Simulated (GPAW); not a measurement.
Computed results, one entry a study.

## Screening of a field by 1T-MnSTe monolayer

The cell holds 3 atoms: 1 Te, 1 Mn and 1 S. Its edges and angles: a = 3.546 Å, b = 3.546 Å, c = 20.887 Å, α = 90.0°, β = 90.0°, γ = 120.0°. Vacuum lies along c.

```yaml
method: GPAW, PAW setups; slab in vacuum (and 2 further levels or steps)
program: GPAW 26.7.0
settings_of_one_run: mode pw, cutoff 400 eV, PBE, k mesh (9, 9), fermi-dirac smearing, smearing width 0.05 eV, nbands 160, dipole on, probe 6.8 Å, vac 9 Å, collinear spin, starting moments 0 4 0 μB
cost: 10 runs, 45 min in all on 1 thread of Arm Neoverse V2, shared host (the runs of this entry)
notes: The relaxation of atoms and cell ran in a fully periodic cell without the dipole layer, so the atoms of this polar layer felt a small spurious field. One magnetic start was tried; another order may lie lower. The layer’s cell and atoms come from the relaxation; spin-orbit coupling and temperature are left out.
work_function_upper_and_lower_face: 5.529 and 4.437 eV
dipole_along_the_normal: -0.0661 e Å
induced_dipole_per_field: 0.317 e Å per V/Å
out_of_plane_polarisability_per_area_alpha_eps_0_a: 5.27 Å
```

The field induces 0.317 e Å per V/Å, a polarisable thickness α/(ε0 A) of 5.27 Å beside 2.89 Å between the outermost nuclei. A perfect conductor would give the distance between its two image planes; a dielectric of thickness t gives t(1 - 1/ε). The two faces differ by 1.1 eV, the step that the slab's dipole makes (e p/(ε0 A) gives 1.1 eV), so the dipole layer is needed.

[Logs are printed without paths, hosts, clocks, repeated set-up lines and the standing remarks that a program may print on its own settings, such as how far it seeks lower states.]

[Hosts, paths, dates, database ids (printed as entryN), source tags and the programs' standing remarks are cut or masked in the printed files.]
